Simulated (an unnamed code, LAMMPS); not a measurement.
# Molecular dynamics of glassy 81SiO2-7Na2O-7CaO-4ZnO (mol %) (78 atoms), part 2 of 3

How do the atoms of glassy 81SiO2-7Na2O-7CaO-4ZnO (mol %) (78 atoms) move, and what local order do they keep?

unnamed code; Kohn-Sham DFT, PBE, PAW (set soft_2), plane waves.

The cell: 22 Si, 4 Na, 2 Ca, 1 Zn and 49 O. The quench rate of 300 K/ps is many orders above laboratory rates. The network of bonds at the start is that of the classical potential that made the cell. The Brillouin zone is sampled at Γ only, in a cell whose shortest periodic width is 10 Å.

So far. Step 3 (Dynamics at 900 K): Mean square displacement from the first frame to the last: Si 0.17 Å², Na 0.50 Å², Ca 0.56 Å², Zn 1.6 Å², O 0.23 Å².

### Step 3. Dynamics at 900 K (continued)

Mean square displacement against time lag:

| time lag (fs) | Ca (Å²) | Na (Å²) | O (Å²) | Si (Å²) | Zn (Å²) |
| --- | --- | --- | --- | --- | --- |
| 1.0 | 3.9e-5 | 6.4e-5 | 1.3e-4 | 7.7e-5 | 5.1e-5 |
| 13.0 | 0.00633 | 0.0107 | 0.0179 | 0.0106 | 0.00853 |
| 19.0 | 0.0132 | 0.0224 | 0.0327 | 0.0184 | 0.0179 |
| 32.0 | 0.0347 | 0.0594 | 0.0640 | 0.0299 | 0.0483 |
| 44.0 | 0.0610 | 0.102 | 0.0915 | 0.0368 | 0.0869 |
| 57.0 | 0.0946 | 0.151 | 0.113 | 0.0457 | 0.140 |
| 63.0 | 0.112 | 0.172 | 0.120 | 0.0500 | 0.169 |
| 76.0 | 0.150 | 0.214 | 0.135 | 0.0584 | 0.241 |
| 88.0 | 0.186 | 0.248 | 0.149 | 0.0650 | 0.315 |
| 94.0 | 0.204 | 0.263 | 0.155 | 0.0688 | 0.354 |
| 107.0 | 0.239 | 0.293 | 0.168 | 0.0783 | 0.442 |
| 119.0 | 0.267 | 0.319 | 0.179 | 0.0848 | 0.525 |
| 132.0 | 0.293 | 0.344 | 0.188 | 0.0871 | 0.619 |
| 138.0 | 0.304 | 0.355 | 0.192 | 0.0880 | 0.664 |
| 151.0 | 0.327 | 0.378 | 0.201 | 0.0918 | 0.764 |

Over the second half of 301 fs the temperature averages 841 K with swings of 54 K r.m.s. The conserved energy stays within 0.21 meV/atom, peak to peak. From first frame to last Zn has the largest mean square displacement, 1.6 Å² at the end; the farthest move is 1.26 Å. The run spans 0.30 ps, too short for its means to be equilibrium values.

### Step 4. Structure statistics late in the run

The g(r) is a mean over the second half; what follows it is taken at the last frame.

Density 2.62 g/cm³, 13.31 Å³ an atom.

Mean of 14 frames. g(r), total and by pair (bins of 0.2 Å):

| r (Å) | total | O-O | O-Si | O-Na | O-Ca | O-Zn | Si-Si |
| --- | --- | --- | --- | --- | --- | --- | --- |
| 1.50 | 0.99 | 0.00 | 2.79 | 0.00 | 0.00 | 0.00 | 0.00 |
| 1.70 | 3.34 | 0.00 | 9.41 | 0.00 | 0.00 | 0.57 | 0.00 |
| 1.90 | 0.18 | 0.00 | 0.28 | 0.12 | 0.00 | 4.34 | 0.00 |
| 2.10 | 0.19 | 0.01 | 0.04 | 1.29 | 1.51 | 2.41 | 0.00 |
| 2.30 | 0.31 | 0.23 | 0.02 | 2.11 | 2.24 | 0.22 | 0.00 |
| 2.50 | 0.95 | 2.08 | 0.00 | 1.25 | 1.17 | 0.37 | 0.00 |
| 2.70 | 1.51 | 3.45 | 0.08 | 1.18 | 0.94 | 0.17 | 0.15 |
| 2.90 | 0.95 | 1.46 | 0.15 | 1.31 | 0.48 | 0.65 | 1.96 |
| 3.10 | 0.92 | 0.73 | 0.42 | 1.09 | 0.31 | 0.94 | 3.46 |
| 3.30 | 0.92 | 0.61 | 0.78 | 1.00 | 1.10 | 1.05 | 1.62 |
| 3.50 | 0.90 | 0.73 | 1.04 | 0.95 | 1.08 | 0.79 | 0.15 |
| 3.70 | 0.99 | 0.62 | 1.41 | 1.27 | 1.23 | 0.87 | 0.35 |
| 3.90 | 1.06 | 0.66 | 1.66 | 0.85 | 1.33 | 0.75 | 0.68 |
| 4.10 | 1.15 | 0.75 | 1.79 | 0.73 | 1.09 | 0.81 | 0.74 |
| 4.30 | 1.05 | 0.74 | 1.47 | 0.82 | 1.25 | 0.84 | 0.99 |
| 4.50 | 0.94 | 0.96 | 0.85 | 1.16 | 1.10 | 2.03 | 0.98 |
| 4.70 | 0.97 | 1.25 | 0.62 | 1.50 | 1.14 | 0.92 | 0.82 |
| 4.90 | 1.04 | 1.40 | 0.64 | 1.13 | 1.33 | 0.75 | 1.03 |

Bonds by pair of elements; cutoffs follow the first minimum of g(r), held within bounds set by covalent radii, and pairs that aren't listed don't count as bonded:

| pair A-B | cutoff (Å) | bonds | mean length (Å) | spread (Å) | shortest (Å) | B about A | A about B |
| --- | --- | --- | --- | --- | --- | --- | --- |
| O-Si | 2.16 | 89 | 1.65 | 0.067 | 1.5 | 1.82 | 4.04 |
| O-Na | 2.71 | 16 | 2.39 | 0.203 | 1.97 | 0.327 | 4 |
| O-Ca | 2.83 | 8 | 2.39 | 0.22 | 2.14 | 0.163 | 4 |
| O-Zn | 2.33 | 3 | 1.91 | 0.094 | 1.78 | 0.061 | 3 |

The cutoff for O-Ca falls short of the minimum of g(r), so counts run low and odd coordinations can be artefacts.

How many atoms have how many bonded neighbours:

| element | mean | 2 | 3 | 4 | 5 |
| --- | --- | --- | --- | --- | --- |
| Ca | 4 | 0 | 0 | 2 | 0 |
| Na | 4 | 1 | 0 | 1 | 2 |
| O | 2.37 | 32 | 16 | 1 | 0 |
| Si | 4.04 | 0 | 0 | 21 | 1 |
| Zn | 3 | 0 | 1 | 0 | 0 |

Bond angles, per cent of each kind in bins of 5°:

| angle (°) | O-Si-O | Si-O-Si | O-Na-O | Na-O-Si | Ca-O-Si |
| --- | --- | --- | --- | --- | --- |
| 60–65 | 0.0 | 0.0 | 7.4 | 0.0 | 0.0 |
| 65–70 | 0.0 | 0.0 | 11.1 | 0.0 | 0.0 |
| 70–75 | 0.0 | 0.0 | 3.7 | 0.0 | 0.0 |
| 75–80 | 0.7 | 0.0 | 3.7 | 3.9 | 0.0 |
| 80–85 | 0.0 | 0.0 | 0.0 | 15.4 | 0.0 |
| 85–90 | 2.2 | 0.0 | 3.7 | 0.0 | 0.0 |
| 90–95 | 2.9 | 0.0 | 0.0 | 15.4 | 8.3 |
| 95–100 | 7.3 | 0.0 | 11.1 | 3.9 | 8.3 |
| 100–105 | 19.1 | 0.0 | 18.5 | 15.4 | 0.0 |
| 105–110 | 22.8 | 2.5 | 0.0 | 3.9 | 16.7 |
| 110–115 | 27.2 | 0.0 | 0.0 | 11.5 | 25.0 |
| 115–120 | 5.1 | 0.0 | 3.7 | 3.9 | 16.7 |
| 120–125 | 8.1 | 10.0 | 7.4 | 3.9 | 8.3 |
| 125–130 | 2.2 | 15.0 | 7.4 | 3.9 | 0.0 |
| 130–135 | 1.5 | 15.0 | 0.0 | 7.7 | 8.3 |
| 135–140 | 0.0 | 10.0 | 3.7 | 3.9 | 8.3 |
| 140–145 | 0.0 | 17.5 | 7.4 | 3.9 | 0.0 |
| 145–150 | 0.0 | 17.5 | 3.7 | 3.9 | 0.0 |
| 150–155 | 0.0 | 0.0 | 0.0 | 0.0 | 0.0 |
| 155–160 | 0.0 | 5.0 | 0.0 | 0.0 | 0.0 |
| 160–165 | 0.7 | 5.0 | 3.7 | 0.0 | 0.0 |
| 165–170 | 0.0 | 2.5 | 0.0 | 0.0 | 0.0 |
| 170–175 | 0.0 | 0.0 | 3.7 | 0.0 | 0.0 |

Bond angles (no mean is given where the spread exceeds 20°):

| angle | count | mean (°) | spread (°) |
| --- | --- | --- | --- |
| O-Si-O | 136 | 109 | 9.9 |
| Si-O-Si | 40 | 139 | 12.3 |
| O-Na-O | 27 | - | - |
| Na-O-Si | 26 | 107 | 19.8 |
| Ca-O-Si | 12 | 114 | 12.3 |

Oxygen atoms by the number of network formers (Si, P, Ge, B, Al, As, Ga) bound to them:

| network formers bound to O | O atoms | per cent |
| --- | --- | --- |
| 0 | 0 | 0 |
| 1 | 9 | 18.4 |
| 2 | 40 | 81.6 |

Network units: each former by its oxygen neighbours and how many of them bridge to another former:

| former | O neighbours | bridging O | atoms |
| --- | --- | --- | --- |
| Si | 4 | 2 | 1 |
| Si | 4 | 3 | 7 |
| Si | 4 | 4 | 13 |
| Si | 5 | 5 | 1 |

Bond length by coordination (bonds to H left out):

| element | coordination | atoms | mean bond length (Å) |
| --- | --- | --- | --- |
| Na | 2 | 1 | 2.03 |
| Na | 4 | 1 | 2.42 |
| Na | 5 | 2 | 2.45 |
| O | 2 | 32 | 1.68 |
| O | 3 | 16 | 1.96 |
| O | 4 | 1 | 2.16 |
| Si | 4 | 21 | 1.64 |
| Si | 5 | 1 | 1.75 |

Rings of the network by King's shortest-path rule, up to 12 atoms, one path for each pair of neighbours; H, halogens, alkali and alkaline-earth atoms are left out, and the last column divides by all other atoms, bonded or not:

| ring size (atoms) | rings | per network atom |
| --- | --- | --- |
| 6 | 2 | 0.028 |
| 8 | 6 | 0.083 |
| 10 | 6 | 0.083 |
| 12 | 7 | 0.097 |

The O-Si-O angle averages 109° with a spread of 10°. Counting bonds to Si alone, not to Zn, 82 % of the oxygens join two of these atoms and 18 % one. The commonest Si unit has 4 oxygens, 4 of them shared with other formers (13 of 22 atoms). Rings of 12 atoms are the most common (33 % of those counted); sizes run from 6 to 12, where the search stops.

### Step 5. Single point at the last frame

The last frame is solved once more, with the analyses that the dynamics left out.

Contents of input.yaml:

```yaml
crystal:
  lattice:
    - [10.12515, 0.0, 0.0]
    - [0.0, 10.12515, 0.0]
    - [0.0, 0.0, 10.12515]
  atoms:
    - { symbol: Si, position: [0.25025, 0.26798, 0.35873] }
    - { symbol: Si, position: [0.55406, 0.28903, 0.31976] }
    - { symbol: Si, position: [0.03172, 0.78186, 0.13393] }
    - { symbol: Si, position: [0.54889, 0.83276, 0.80716] }
    - { symbol: Si, position: [0.37806, 0.40155, 0.01984] }
    - { symbol: Si, position: [0.87212, 0.06271, 0.49524] }
    - { symbol: Si, position: [0.0543, 0.37869, 0.77443] }
    - { symbol: Si, position: [0.37337, 0.09721, 0.5905] }
    - { symbol: Si, position: [0.57053, 0.78106, 0.10096] }
    - { symbol: Si, position: [0.53621, 0.96185, 0.34988] }
    - { symbol: Si, position: [0.21163, 0.13725, 0.10515] }
    - { symbol: Si, position: [0.98573, 0.01284, 0.9448] }
    - { symbol: Si, position: [0.83691, 0.5593, 0.4575] }
    - { symbol: Si, position: [0.09615, 0.0972, 0.67181] }
    - { symbol: Si, position: [0.78446, 0.30192, 0.64047] }
    - { symbol: Si, position: [0.36942, 0.58636, 0.76241] }
    - { symbol: Si, position: [0.51464, 0.36086, 0.62053] }
    - { symbol: Si, position: [0.71904, 0.82519, 0.55913] }
    - { symbol: Si, position: [0.94127, 0.54942, 0.98753] }
    - { symbol: Si, position: [0.31839, 0.86508, 0.17689] }
    - { symbol: Si, position: [0.132, 0.51982, 0.49406] }
    - { symbol: Si, position: [0.70273, 0.50722, 0.17424] }
    - { symbol: Na, position: [0.69111, 0.5633, 0.84919] }
    - { symbol: Na, position: [0.31467, 0.81496, 0.52017] }
    - { symbol: Na, position: [0.37712, 0.58908, 0.30548] }
    - { symbol: Na, position: [0.12843, 0.4364, 0.15819] }
    - { symbol: Ca, position: [0.05029, 0.74357, 0.76798] }
    - { symbol: Ca, position: [0.53629, 0.16697, 0.87802] }
    - { symbol: Zn, position: [0.84953, 0.01669, 0.19551] }
    - { symbol: O, position: [0.77643, 0.14835, 0.59737] }
    - { symbol: O, position: [0.64508, 0.36121, 0.2138] }
    - { symbol: O, position: [0.02063, 0.01531, 0.79777] }
    - { symbol: O, position: [0.16931, 0.16862, 0.25609] }
    - { symbol: O, position: [0.38187, 0.91349, 0.31726] }
    - { symbol: O, position: [0.52897, 0.34069, 0.00261] }
    - { symbol: O, position: [0.65353, 0.35444, 0.72824] }
    - { symbol: O, position: [0.44555, 0.22297, 0.67415] }
    - { symbol: O, position: [0.9939, 0.60591, 0.4524] }
    - { symbol: O, position: [0.56292, 0.12969, 0.3146] }
    - { symbol: O, position: [0.02755, 0.10867, 0.532] }
    - { symbol: O, position: [0.14365, 0.37629, 0.41271] }
    - { symbol: O, position: [0.57262, 0.34432, 0.46777] }
    - { symbol: O, position: [0.89569, 0.64338, 0.87238] }
    - { symbol: O, position: [0.86443, 0.91523, 0.55007] }
    - { symbol: O, position: [0.05243, 0.44684, 0.91634] }
    - { symbol: O, position: [0.62855, 0.85115, 0.44472] }
    - { symbol: O, position: [0.39201, 0.31293, 0.30392] }
    - { symbol: O, position: [0.82846, 0.02322, 0.00213] }
    - { symbol: O, position: [0.7616, 0.66209, 0.559] }
    - { symbol: O, position: [0.26537, 0.685, 0.71287] }
    - { symbol: O, position: [0.61603, 0.83344, 0.95119] }
    - { symbol: O, position: [0.18403, 0.79465, 0.21254] }
    - { symbol: O, position: [0.25474, 0.60635, 0.45601] }
    - { symbol: O, position: [0.66935, 0.84995, 0.70505] }
    - { symbol: O, position: [0.28989, 0.20056, 0.49239] }
    - { symbol: O, position: [0.27643, 0.99032, 0.09292] }
    - { symbol: O, position: [0.48156, 0.994, 0.52286] }
    - { symbol: O, position: [0.50585, 0.68336, 0.78232] }
    - { symbol: O, position: [0.32973, 0.506, 0.12179] }
    - { symbol: O, position: [0.85365, 0.0972, 0.35181] }
    - { symbol: O, position: [0.41249, 0.77428, 0.09107] }
    - { symbol: O, position: [0.81099, 0.47088, 0.06055] }
    - { symbol: O, position: [0.02091, 0.62622, 0.10489] }
    - { symbol: O, position: [0.0957, 0.48797, 0.6623] }
    - { symbol: O, position: [0.59945, 0.88364, 0.21423] }
    - { symbol: O, position: [0.07537, 0.11681, 0.0315] }
    - { symbol: O, position: [0.44704, 0.49687, 0.63677] }
    - { symbol: O, position: [0.90992, 0.83309, 0.22946] }
    - { symbol: O, position: [0.23661, 0.02658, 0.65907] }
    - { symbol: O, position: [0.88678, 0.37117, 0.75404] }
    - { symbol: O, position: [0.82509, 0.39697, 0.51785] }
    - { symbol: O, position: [0.33804, 0.46688, 0.86103] }
    - { symbol: O, position: [0.12823, 0.23562, 0.75015] }
    - { symbol: O, position: [0.46281, 0.96763, 0.8033] }
    - { symbol: O, position: [0.02694, 0.8477, 0.97488] }
    - { symbol: O, position: [0.61924, 0.62688, 0.11379] }
    - { symbol: O, position: [0.78375, 0.55342, 0.31035] }
    - { symbol: O, position: [0.2891, 0.26889, 0.04737] }
kpoints:
  mp_grid: { grid: [1, 1, 1] }
hamiltonian:
  xc: pbe
scf:
  occupations: { method: fixed }
output:
  forces: true
  stress: true
  populations: true
  dos:
    method: { smearing: { sigma: 0.08 } }
    de: 0.1
    projected: { site_lists: { Ca: [Ca], Na: [Na], O: [O], Si: [Si], Zn: [Zn] } }
  eigenvalues: true
  write_density: true
  write_potential: true
  volumetric_format: npy
```

Run with:

```bash
dft run input.yaml --threads 4 --pin off --max-ram 8192MiB --backend cpu --events-out ev --progress --plain --runs-dir out
```

Numbers of over 12 decimals in the logs are rounded to 6 here.

Log:

```text
[...]
Crystal: 78 atoms, lattice volume = 1038.017 Å³
Basis set: ecut = 420 eV, 20341 PW (Γ), exchange–correlation on 144×144×144 points (8 copies of the dense FFT grid, shifted against one another)
Bands: 303, of which v1, the nominal top of the filled ones, is band 225 counted from 1 (224 counted from 0)
Symmetry: 1 space group operations
[...]
k-points: 1
[...]
SCF iter   1: F=—  HF=-54763.524939 eV  |F-HF|=—  |Δ(HF+E_count)|=         —  Δρ=2.42e-3  dr2=6.13e-2  ethr=1.77e-3  ⟨swp⟩=5.0  Hψ=1194  notcnv=0  defer=75
[...]
SCF iter  10: F=-54763.532422 eV  HF=-54763.532422 eV  |F-HF|=7.11e-9  |Δ(HF+E_count)|=   1.10e-8  Δρ=1.27e-6  dr2=1.60e-8  ethr=2.22e-11  ⟨swp⟩=8.0  Hψ=1702  notcnv=0
SCF 1 converged in 10 iterations: F = -54763.532422 eV  dr2 = 1.60e-8
[...]
SCF converged after 10 iterations
Free energy (F): -54763.532422 eV
[...]
Internal energy: -54763.532422 eV  (E = F + TS)
E sigma→0 (E₀):  -54763.532422 eV
Fermi energy:    4.084662 eV
[...]
--- Forces (eV/Å), atoms counted from 1 ---
  atom   1  Si    -0.56963658    -0.47812980     0.57733739
  atom   2  Si    -1.94308925    -1.62237597     0.37618038
  atom   3  Si    -0.58953972     2.09042197     1.59974141
  atom   4  Si    -0.78888971     2.89050930     0.32434614
  atom   5  Si     2.13641482     0.58142368    -1.86977291
  atom   6  Si     1.51139092     0.49305212     2.40727929
  atom   7  Si    -2.21835361    -0.16941652    -2.46032123
  atom   8  Si     0.04756260    -0.15142248    -0.34071354
  atom   9  Si     1.03294498     0.30387811    -3.14649714
  atom  10  Si     0.31205913     0.81228816     2.01811594
  atom  11  Si     1.12483101     0.36072917    -0.60560877
  atom  12  Si    -3.32477695    -1.46673650     5.37293000
  atom  13  Si     0.78347533    -1.58099228     1.91471850
  atom  14  Si     0.40224268     0.87065548     2.39483680
[...]
atom  77  O     -1.31248224     0.17539419    -1.66557834
  atom  78  O     -1.62776489    -2.74198485    -0.29187736
  max |Σ_I F_I| component: 3.36e-5 eV/Å
--- Stress (GPa, compression-positive) ---
        3.539076      -0.156408       2.783970
       -0.156406      -0.014775       0.103451
        2.783972       0.103449       4.640593
  P = ⅓ Tr σ = 2.7216 GPa (27.216 kbar)
--- Band table (eV) ---
[...]
--- Löwdin populations: 78 sites ---
  site symbol       q [e]
     0     Si      2.2703
     1     Si      2.2333
     2     Si      2.3413
[...]
77      O      6.8146
  spilling = 0.012462 (of n_electrons = 450.000000)
```

The job ended after 15 s (4 threads of Arm Neoverse V2, shared host; peak memory 1.3 GiB; 55 s of CPU time).

Numbers from this run:

```
free energy                                      : -54763.5324 eV
free energy per atom                             : -702.0966 eV/atom
SCF cycles                                       : 10
pressure                                         : 2.722 GPa
r.m.s. force component                           : 1.422 eV/Å
longest force                                    : 6.486 eV/Å
Fermi energy                                     : 4.085 eV
gap (highest filled to lowest empty level) : 3.284 eV
spilling of the projection                       : 0.01246
```

Length of the force by element:

| element | coordination | atoms | mean length of the force (eV/Å) | spread | least | most |
| --- | --- | --- | --- | --- | --- | --- |
| Ca | all | 2 | 0.764 | 0.0526 | 0.711 | 0.816 |
| Na | all | 4 | 0.587 | 0.368 | 0.214 | 1.19 |
| O | all | 49 | 2.08 | 1.06 | 0.352 | 5.34 |
| Si | all | 22 | 2.68 | 1.36 | 0.376 | 6.49 |
| Zn | all | 1 | 2.04 | 0 | 2.04 | 2.04 |

Löwdin charges by element (they lack the spilled electrons, 0.072 e an atom on average):

| element | coordination | atoms | mean charge (e) | spread | least | most |
| --- | --- | --- | --- | --- | --- | --- |
| Ca | all | 2 | 1.81 | 0.0048 | 1.81 | 1.82 |
| Na | all | 4 | 0.821 | 0.0104 | 0.814 | 0.839 |
| O | all | 49 | -0.823 | 0.0672 | -0.986 | -0.730 |
| Si | all | 22 | 1.71 | 0.047 | 1.58 | 1.77 |
| Zn | all | 1 | 1.49 | 0 | 1.49 | 1.49 |

States in the cell by windows of 1 eV, zero at the Fermi level; the larger projections on atomic orbitals stand beside the total:

| from (eV) | to (eV) | total | O p | Si p |
| --- | --- | --- | --- | --- |
| -14 | -11 | 0.0 | 0.0 | 0.0 |
| -11 | -10 | 4.3 | 2.8 | 0.2 |
| -10 | -9 | 10.4 | 6.9 | 0.6 |
| -9 | -8 | 13.3 | 9.2 | 1.3 |
| -8 | -7 | 16.7 | 12.2 | 2.7 |
| -7 | -6 | 27.9 | 21.0 | 5.2 |
| -6 | -5 | 24.5 | 17.5 | 3.0 |
| -5 | -4 | 43.4 | 32.5 | 2.9 |
| -4 | -3 | 50.5 | 44.6 | 2.2 |
| -3 | -2 | 56.7 | 52.6 | 1.4 |
| -2 | -1 | 32.7 | 30.8 | 0.6 |
| -1 | 0 | 22.2 | 20.5 | 0.7 |
| 0 | 1 | 1.2 | 1.2 | 0.0 |
| 1 | 3 | 0.0 | 0.0 | 0.0 |
| 3 | 4 | 2.0 | 0.1 | 0.1 |
| 4 | 5 | 4.1 | 0.5 | 0.6 |

The curve was stored every 0.10 eV, coarse against its broadening of 0.08 eV, so these counts are rough.

With fixed occupations the program's Fermi level is the highest filled level; weight inside the gap is the broadening of levels at its edges.

Between -26 and -14 eV lie 134 more states.

The levels nearest the highest filled one (over half full), pooled over k-points and spins:

| level less the highest filled one (eV) | occupation |
| --- | --- |
| -0.471 | 2 |
| -0.401 | 2 |
| -0.374 | 2 |
| -0.339 | 2 |
| -0.243 | 2 |
| 0 | 2 |
| 3.28 | 0 |
| 4.70 | 0 |
| 4.84 | 0 |
| 5.06 | 0 |
| 5.12 | 0 |
| 5.33 | 0 |

(Continued in part 3 of 3.)

[Logs are printed without paths, hosts, clocks, repeated set-up lines and the standing remarks that a program may print on its own settings, such as how far it seeks lower states.]

[Hosts, paths, dates, database ids (printed as entryN), source tags and the programs' standing remarks are cut or masked in the printed files.]
